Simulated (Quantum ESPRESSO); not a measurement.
# arsenene, 1 layer, stepped through biaxial strain, part 3 of 6

Wanted: a table for arsenene, 1 layer against biaxial strain, and what can be fitted to it.

Quantum ESPRESSO 7.5; plane-wave DFT, PBE, GBRV ultrasoft pseudopotentials.

So far. Step 2 (Relaxing cell and ions of the reference):  The last row is no step: it is a fresh SCF in the final cell with a new plane-wave basis, -0 meV from the row before. Step 3 (Relaxing the ions, -4 %): The relaxation lowers the energy by 6 meV an atom.

### 5. Potential by pp.x, -4 %

plot_num = 11 writes the bare and Hartree potential, from which vacuum levels or, in a crystal, the mean potential are read.

File m0.pot.in:

```
&inputpp
  prefix = 'm0.scf'
  outdir = './out'
  filplot = 'm0.pot.dat'
  plot_num = 11
/
```

The run is started by

```bash
$ OMP_NUM_THREADS=1 mpirun -n 4 pp.x -in m0.pot.in > m0.pot.out
```

What it wrote:

```text
[banner, memory and clock lines left out]
Program POST-PROC v.7.5 starts

          URL

     ./out/m0.scf.save/

     IMPORTANT: XC functional enforced from input :
     Exchange-correlation= PBE
                           (   1   4   3   4   0   0   0)
     Any further DFT definition will be discarded
     Please, verify this is what you really want

     negative rho (up, down):  1.924E-04 0.000E+00

     Calling punch_plot, plot_num =  11
     Writing data to file  m0.pot.dat
     Message from routine chdens:
     namelist plot not found or invalid, exiting
```

Elapsed: 0.81 s, on 4 MPI ranks of Arm Neoverse V1, shared host; peak memory 0.09 GiB; 2.9 s of CPU time.

Read from the output:

* slope of the potential above: 3.88e-4 eV/Å
* upper vacuum line continued to the top atoms, over the valence top: 4.779 eV
* slope of the potential below: -2.03e-4 eV/Å
* lower vacuum line continued to the bottom atoms, over the valence top: 4.780 eV
* vacuum level at the upper face over the valence top of the mesh: 4.781 eV
* vacuum level at the lower face over the valence top of the mesh: 4.781 eV

Electrostatic potential energy of an electron; zero at the highest filled level of the SCF mesh. Table of potential energy, planar mean by z:

z (Å), potential energy, planar mean (eV) and a bar:
```
        0        4.8 #####
        1        4.8 #####
        2        4.8 #####
        3        4.8 #####
        4        4.8 #####
        5        4.7 #####
        6        4.0 ####
        7        5.1 ######
        8        0.2 
        9       26.6 ##############################
       10        2.5 ###
       11        4.6 #####
       12        4.8 #####
       13        4.8 #####
       14        4.8 #####
       15        4.8 #####
       16        4.8 #####
```

### 6. Bands along a path, -4 %

Bands along a path place the edges.

File m0.bands.in:

```
&control
  prefix = 'm0.bands'
  outdir = './out'
  pseudo_dir = './pseudo'
  calculation = 'bands'
/
&system
  ibrav = 0
  nat = 2
  ntyp = 1
  ecutwfc = 40
  ecutrho = 200
  occupations = 'smearing'
  smearing = 'fd'
  degauss = 0.002
  nbnd = 11
/
&electrons
  conv_thr = 1e-07
  mixing_beta = 0.4
  electron_maxstep = 120
  mixing_mode = 'plain'
/
ATOMIC_SPECIES
  As  74.9216  as_pbe_v1.uspp.F.UPF
CELL_PARAMETERS angstrom
  3.46575329280000 0.00000000000000 0.00000000000000
  -1.73287664640000 3.00143039424000 0.00000000000000
  0.00000000000000 0.00000000000000 16.40000000000000
ATOMIC_POSITIONS crystal
  As  0.666666666700 0.333333333300 0.456150215200
  As  0.333333333300 0.666666666700 0.543849784800
K_POINTS crystal_b
4
  0.0000000000 0.0000000000 0.0000000000 12
  0.5000000000 0.0000000000 0.0000000000 12
  0.3333333333 0.3333333333 0.0000000000 12
  0.0000000000 0.0000000000 0.0000000000 1
```

The run is started by

```bash
$ cp -r out/m0.scf.save out/m0.bands.save
$ cp out/m0.scf.xml out/m0.bands.xml
$ OMP_NUM_THREADS=1 mpirun -n 4 pw.x -nk 4 -in m0.bands.in > m0.bands.out
```

What it wrote:

```text
[banner, memory and clock lines left out]
Program PWSCF v.7.5 starts

          URL

     Atomic positions and unit cell read from directory:
     ./out/m0.bands.save/

     Message from routine setup:
     using ibrav=0 with symmetry is DISCOURAGED, use correct ibrav instead

     G-vector sticks info

     bravais-lattice index     =            0
     lattice parameter (alat)  =       6.5493  a.u.
     unit-cell volume          =    1151.2413 (a.u.)^3
     number of atoms/cell      =            2
     number of atomic types    =            1
     number of electrons       =        10.00
     number of Kohn-Sham states=           11
     kinetic-energy cutoff     =      40.0000  Ry
     charge density cutoff     =     200.0000  Ry
     Exchange-correlation= SLA  PW   PBE  PBE
                           (   1   4   3   4   0   0   0)

     celldm(1)=   6.549325  celldm(2)=   0.000000  celldm(3)=   0.000000
     celldm(4)=   0.000000  celldm(5)=   0.000000  celldm(6)=   0.000000

     crystal axes: (cart. coord. in units of alat)
               a(1) = (   1.000000   0.000000   0.000000 )
               a(2) = (  -0.500000   0.866025   0.000000 )
               a(3) = (   0.000000   0.000000   4.732016 )

     reciprocal axes: (cart. coord. in units 2 pi/alat)
               b(1) = (  1.000000  0.577350 -0.000000 )
               b(2) = (  0.000000  1.154701  0.000000 )
               b(3) = (  0.000000 -0.000000  0.211326 )

     PseudoPot. # 1 for As read from file:
     ./pseudo/as_pbe_v1.uspp.F.UPF
     Pseudo is Ultrasoft + core correction, Zval =  5.0
     Generated by new atomic code, or converted to UPF format
     Using radial grid of  875 points,  6 beta functions with:
                l(1) =   0
                l(2) =   0
                l(3) =   1
                l(4) =   1
                l(5) =   2
                l(6) =   2
     Q(r) pseudized with  8 coefficients,  rinner =    1.300   1.300   1.300
                                                       1.300   1.300

     atomic species   valence    mass     pseudopotential
     As                5.00    74.92160     As( 1.00)

     12 Sym. Ops., with inversion, found

   Cartesian axes

     site n.     atom                  positions (alat units)
         1        As     tau(   1) = (   0.5000000   0.2886751   2.1585101  )
         2        As     tau(   2) = (  -0.0000000   0.5773503   2.5735059  )

     number of k points=    37  Fermi-Dirac smearing, width (Ry)=  0.0020
                       cart. coord. in units 2pi/alat
        k(    1) = (   0.0000000   0.0000000   0.0000000), wk =   0.0540541
        k(    2) = (   0.0416667   0.0240563   0.0000000), wk =   0.0540541
        k(    3) = (   0.0833333   0.0481125   0.0000000), wk =   0.0540541
        k(    4) = (   0.1250000   0.0721688   0.0000000), wk =   0.0540541
        k(    5) = (   0.1666667   0.0962250   0.0000000), wk =   0.0540541
        k(    6) = (   0.2083333   0.1202813   0.0000000), wk =   0.0540541
        k(    7) = (   0.2500000   0.1443376   0.0000000), wk =   0.0540541
        k(    8) = (   0.2916667   0.1683938   0.0000000), wk =   0.0540541
        k(    9) = (   0.3333333   0.1924501   0.0000000), wk =   0.0540541
        k(   10) = (   0.3750000   0.2165064   0.0000000), wk =   0.0540541
        k(   11) = (   0.4166667   0.2405626   0.0000000), wk =   0.0540541
        k(   12) = (   0.4583333   0.2646189   0.0000000), wk =   0.0540541
        k(   13) = (   0.5000000   0.2886751   0.0000000), wk =   0.0540541
        k(   14) = (   0.4861111   0.3127314   0.0000000), wk =   0.0540541
        k(   15) = (   0.4722222   0.3367877   0.0000000), wk =   0.0540541
        k(   16) = (   0.4583333   0.3608439   0.0000000), wk =   0.0540541
        k(   17) = (   0.4444444   0.3849002   0.0000000), wk =   0.0540541
        k(   18) = (   0.4305556   0.4089564   0.0000000), wk =   0.0540541
        k(   19) = (   0.4166667   0.4330127   0.0000000), wk =   0.0540541
        k(   20) = (   0.4027778   0.4570690   0.0000000), wk =   0.0540541
        k(   21) = (   0.3888889   0.4811252   0.0000000), wk =   0.0540541
        k(   22) = (   0.3750000   0.5051815   0.0000000), wk =   0.0540541
        k(   23) = (   0.3611111   0.5292377   0.0000000), wk =   0.0540541
        k(   24) = (   0.3472222   0.5532940   0.0000000), wk =   0.0540541
        k(   25) = (   0.3333333   0.5773503   0.0000000), wk =   0.0540541
        k(   26) = (   0.3055556   0.5292377   0.0000000), wk =   0.0540541
        k(   27) = (   0.2777778   0.4811252   0.0000000), wk =   0.0540541
        k(   28) = (   0.2500000   0.4330127   0.0000000), wk =   0.0540541
        k(   29) = (   0.2222222   0.3849002   0.0000000), wk =   0.0540541
        k(   30) = (   0.1944444   0.3367877   0.0000000), wk =   0.0540541
        k(   31) = (   0.1666667   0.2886751   0.0000000), wk =   0.0540541
        k(   32) = (   0.1388889   0.2405626   0.0000000), wk =   0.0540541
        k(   33) = (   0.1111111   0.1924501   0.0000000), wk =   0.0540541
        k(   34) = (   0.0833333   0.1443376   0.0000000), wk =   0.0540541
        k(   35) = (   0.0555556   0.0962250   0.0000000), wk =   0.0540541
        k(   36) = (   0.0277778   0.0481125   0.0000000), wk =   0.0540541
        k(   37) = (   0.0000000   0.0000000   0.0000000), wk =   0.0540541

     Dense  grid:    54961 G-vectors     FFT dimensions: (  30,  30, 144)

     Smooth grid:    39407 G-vectors     FFT dimensions: (  27,  27, 125)

     The potential is recalculated from file :
     ./out/m0.bands.save/charge-density

     negative rho (up, down):  1.924E-04 0.000E+00
     Starting wfcs are    8 randomized atomic wfcs +    3 random wfcs

     Band Structure Calculation
     Davidson diagonalization with overlap

     ethr =  1.00E-09,  avg # of iterations = 56.7

     End of band structure calculation

          k = 0.0000 0.0000 0.0000 (  4971 PWs)   bands (ev):

   -16.2236  -9.7625  -3.2471  -1.7892  -1.7892   0.4858   1.6784   1.6784
     2.5677   2.6277   3.9110

          k = 0.0417 0.0241 0.0000 (  4977 PWs)   bands (ev):

   -16.1979  -9.7513  -3.2308  -2.1046  -1.8559   0.7172   1.6080   1.7417
     2.6215   2.6595   3.9397

          k = 0.0833 0.0481 0.0000 (  4963 PWs)   bands (ev):

   -16.1209  -9.7197  -3.1837  -2.7876  -2.0363   0.9576   1.6018   1.9066
     2.7413   2.8037   4.0217

          k = 0.1250 0.0722 0.0000 (  4949 PWs)   bands (ev):

   -15.9932  -9.6753  -3.5706  -3.1114  -2.2879   0.7146   1.9222   2.1158
     2.8756   3.0914   4.1535

          k = 0.1667 0.0962 0.0000 (  4953 PWs)   bands (ev):

   -15.8155  -9.6327  -4.3454  -3.0254  -2.5706   0.3198   2.2254   2.3121
     3.0439   3.3558   4.3442

          k = 0.2083 0.1203 0.0000 (  4943 PWs)   bands (ev):

   -15.5894  -9.6174  -5.0504  -2.9473  -2.8555  -0.0771   2.4025   2.4571
     3.2059   3.5046   4.5868

          k = 0.2500 0.1443 0.0000 (  4909 PWs)   bands (ev):

   -15.3171  -9.6679  -5.6295  -3.1240  -2.9145  -0.4081   2.3315   2.5380
     3.3747   3.7172   4.8246

          k = 0.2917 0.1684 0.0000 (  4904 PWs)   bands (ev):

   -15.0025  -9.8285  -6.0287  -3.3641  -2.9764  -0.6124   2.0304   2.5631
     3.6704   4.0073   4.9842

          k = 0.3333 0.1925 0.0000 (  4906 PWs)   bands (ev):

   -14.6519 -10.1200  -6.2220  -3.5681  -3.1619  -0.6549   1.6608   2.5512
     4.0661   4.2620   5.0342

          k = 0.3750 0.2165 0.0000 (  4900 PWs)   bands (ev):

   -14.2775 -10.5133  -6.2354  -3.7309  -3.4429  -0.5567   1.3043   2.5216
     4.2599   4.5429   5.2334

          k = 0.4167 0.2406 0.0000 (  4898 PWs)   bands (ev):

   -13.9051 -10.9389  -6.1354  -3.8492  -3.7506  -0.3749   0.9890   2.4900
     4.0806   5.0690   5.6557

          k = 0.4583 0.2646 0.0000 (  4880 PWs)   bands (ev):

   -13.5937 -11.2978  -6.0077  -4.0011  -3.9209  -0.1777   0.7362   2.4671
     3.9165   5.6474   6.1556

          k = 0.5000 0.2887 0.0000 (  4906 PWs)   bands (ev):

   -13.4609 -11.4489  -5.9480  -4.1014  -3.9450  -0.0765   0.6210   2.4588
     3.8541   6.2237   6.2623

          k = 0.4861 0.3127 0.0000 (  4894 PWs)   bands (ev):

   -13.4521 -11.4502  -5.9492  -4.0989  -4.0044   0.0060   0.6145   2.4194
     3.8707   6.2486   6.2718

          k = 0.4722 0.3368 0.0000 (  4894 PWs)   bands (ev):

   -13.4259 -11.4544  -5.9550  -4.1630  -4.0917   0.2348   0.5925   2.3133
     3.9219   6.3001   6.3150

          k = 0.4583 0.3608 0.0000 (  4904 PWs)   bands (ev):

   -13.3823 -11.4628  -5.9720  -4.3754  -4.0809   0.5474   0.5662   2.1710
     4.0119   6.3472   6.4057

          k = 0.4444 0.3849 0.0000 (  4906 PWs)   bands (ev):

   -13.3214 -11.4776  -6.0123  -4.5910  -4.0686   0.4686   0.9528   2.0301
     4.1487   6.4124   6.5082

          k = 0.4306 0.4090 0.0000 (  4908 PWs)   bands (ev):

   -13.2433 -11.5017  -6.0910  -4.7648  -4.0577   0.3476   1.3513   1.9232
     4.3442   6.4940   6.6187

          k = 0.4167 0.4330 0.0000 (  4904 PWs)   bands (ev):

   -13.1481 -11.5387  -6.2154  -4.8685  -4.0522   0.1870   1.7226   1.8677
     4.6128   6.5826   6.7384

          k = 0.4028 0.4571 0.0000 (  4898 PWs)   bands (ev):

   -13.0362 -11.5930  -6.3735  -4.8989  -4.0572   0.0030   1.8641   2.0337
     4.9657   6.5982   6.8454

          k = 0.3889 0.4811 0.0000 (  4894 PWs)   bands (ev):

   -12.9079 -11.6689  -6.5393  -4.8705  -4.0787  -0.1822   1.9036   2.2631
     5.4008   6.4192   6.9366

          k = 0.3750 0.5052 0.0000 (  4910 PWs)   bands (ev):

   -12.7634 -11.7699  -6.6884  -4.7998  -4.1232  -0.3471   1.9763   2.4022
     5.8844   6.2297   7.1037

          k = 0.3611 0.5292 0.0000 (  4908 PWs)   bands (ev):

   -12.6034 -11.8987  -6.8036  -4.6987  -4.1959  -0.4749   2.0737   2.4521
     6.0075   6.4705   7.2973

          k = 0.3472 0.5533 0.0000 (  4916 PWs)   bands (ev):

   -12.4284 -12.0557  -6.8753  -4.5751  -4.2998  -0.5547   2.1892   2.4199
     5.9170   6.9381   7.3609

          k = 0.3333 0.5774 0.0000 (  4938 PWs)   bands (ev):

   -12.2393 -12.2393  -6.8994  -4.4341  -4.4341  -0.5814   2.3173   2.3173
     5.8854   7.2531   7.2531

          k = 0.3056 0.5292 0.0000 (  4922 PWs)   bands (ev):

   -12.6715 -11.8229  -6.8067  -4.7731  -4.1154  -0.4811   1.9675   2.5894
     5.9864   6.6806   6.9772

          k = 0.2778 0.4811 0.0000 (  4913 PWs)   bands (ev):

   -13.1579 -11.3665  -6.5475  -5.1521  -3.7707  -0.2110   1.5360   2.8406
     6.0076   6.0745   6.4018

          k = 0.2500 0.4330 0.0000 (  4929 PWs)   bands (ev):

   -13.6609 -10.8908  -6.1542  -5.5014  -3.4314   0.1771   1.1252   3.0098
     5.3680   5.5434   6.1062

          k = 0.2222 0.3849 0.0000 (  4917 PWs)   bands (ev):

   -14.1515 -10.4300  -5.7531  -5.6565  -3.1379   0.6317   0.8048   3.0498
     4.7933   4.9556   5.6165

          k = 0.1944 0.3368 0.0000 (  4913 PWs)   bands (ev):

   -14.6098 -10.0356  -5.8363  -5.0807  -2.9354   0.6227   1.0902   2.9769
     4.3007   4.4264   5.2029

          k = 0.1667 0.2887 0.0000 (  4915 PWs)   bands (ev):

   -15.0228  -9.7627  -5.6860  -4.4523  -2.8516   0.5943   1.4560   2.8683
     3.9160   3.9624   4.8911

          k = 0.1389 0.2406 0.0000 (  4933 PWs)   bands (ev):

   -15.3817  -9.6329  -5.2779  -3.8016  -2.8739   0.6912   1.6173   2.7650
     3.5653   3.6799   4.6445

          k = 0.1111 0.1925 0.0000 (  4927 PWs)   bands (ev):

   -15.6810  -9.6144  -4.6479  -3.1732  -2.9543   0.8659   1.5766   2.6018
     3.2366   3.5370   4.4199

          k = 0.0833 0.1443 0.0000 (  4959 PWs)   bands (ev):

   -15.9168  -9.6536  -3.8633  -3.0722  -2.5945   1.0891   1.4277   2.3615
     2.9774   3.2675   4.2174

          k = 0.0556 0.0962 0.0000 (  4963 PWs)   bands (ev):

   -16.0868  -9.7068  -3.1636  -3.0024  -2.1547   1.1875   1.3439   2.0505
     2.7881   2.8882   4.0556

          k = 0.0278 0.0481 0.0000 (  4973 PWs)   bands (ev):

   -16.1893  -9.7476  -3.2255  -2.1932  -1.8808   0.7803   1.5771   1.7705
     2.6408   2.6696   3.9491

          k = 0.0000 0.0000 0.0000 (  4971 PWs)   bands (ev):

   -16.2236  -9.7625  -3.2471  -1.7892  -1.7892   0.4858   1.6784   1.6784
     2.5677   2.6277   3.9110

     XML data file, pseudopotentials, collected wavefunctions

                                        0.00s GPU  (     472 calls)
```

It took 13 s on 4 MPI ranks; peak memory 0.26 GiB; 53 s of CPU time.

Band numbers count within the set of bands kept for display. Electronic bands along the path, in eV, zero at the highest filled level of the SCF mesh; v1 is the highest filled band, c1 the lowest empty one:

| point | v4 | v3 | v2 | v1 | c1 | c2 | c3 | c4 |
| --- | --- | --- | --- | --- | --- | --- | --- | --- |
| Γ | -7.97 | -1.46 | 0.00 | 0.00 | 2.27 | 3.47 | 3.47 | 4.36 |
| halfway | -7.88 | -3.84 | -1.33 | -1.13 | 1.38 | 4.12 | 4.33 | 5.16 |
| M | -9.66 | -4.16 | -2.31 | -2.16 | 1.71 | 2.41 | 4.25 | 5.64 |
| halfway | -9.75 | -4.43 | -3.08 | -2.26 | 1.98 | 3.51 | 3.66 | 6.40 |
| K | -10.45 | -5.11 | -2.65 | -2.65 | 1.21 | 4.11 | 4.11 | 7.67 |
| halfway | -7.97 | -3.90 | -2.66 | -1.06 | 2.38 | 3.25 | 4.66 | 5.71 |
| Γ | -7.97 | -1.46 | 0.00 | 0.00 | 2.27 | 3.47 | 3.47 | 4.36 |

The electronic bands as a text plot (rows in eV, shown from -8.0 to 5.7 only):

```
    5.4 |+     +++++++       ++                       ++++      +
    4.8 |   ++++++                          ++++++++++  ++++++
    4.3 |++++  +++++++++++++++++     +++++++          ++++++  +++
    3.7 |++++++     ++++        +++++++++ ++                +++++
    3.1 | +++           +         +         ++++  ++++++++++++++
    2.6 | +++++          +++++++++              ++++++++++    ++
    2.0 |+     +++           +++ ++++         ++                +
    1.4 |         ++++  +++++        +++++++++
    0.8 |             ++
    0.3 |*                                                      *
   -0.3 | *****                                             ****
   -0.9 |   *  *****                              ******  **
   -1.4 |****************                     ****      *********
   -2.0 |    **       *********  *****      **        **  **
   -2.6 |      **            *****    ******        **  **
   -3.1 |        *                ******  ****    **
   -3.7 |         **                          ****  ****
   -4.3 |           ****************          **  **
   -4.9 |                           **********
   -5.4 |
   -6.0 |
   -6.6 |
   -7.1 |
   -7.7 |***********                                *************
         Γ                   M           K                      Γ
```

Along this path the valence top lies at Γ and the conduction bottom between Γ and M.

(Part 3 of 6 ends here.)

[Logs are printed without paths, hosts, clocks, repeated set-up lines and the standing remarks that a program may print on its own settings, such as how far it seeks lower states.]

[Hosts, paths, dates, database ids (printed as entryN), source tags and the programs' standing remarks are cut or masked in the printed files.]

[Maps of the electrostatic potential energy from the unnamed code leave out the sawtooth potential of an applied field or a dipole correction, so their vacuum need not be flat; planar profiles and work functions include it.]
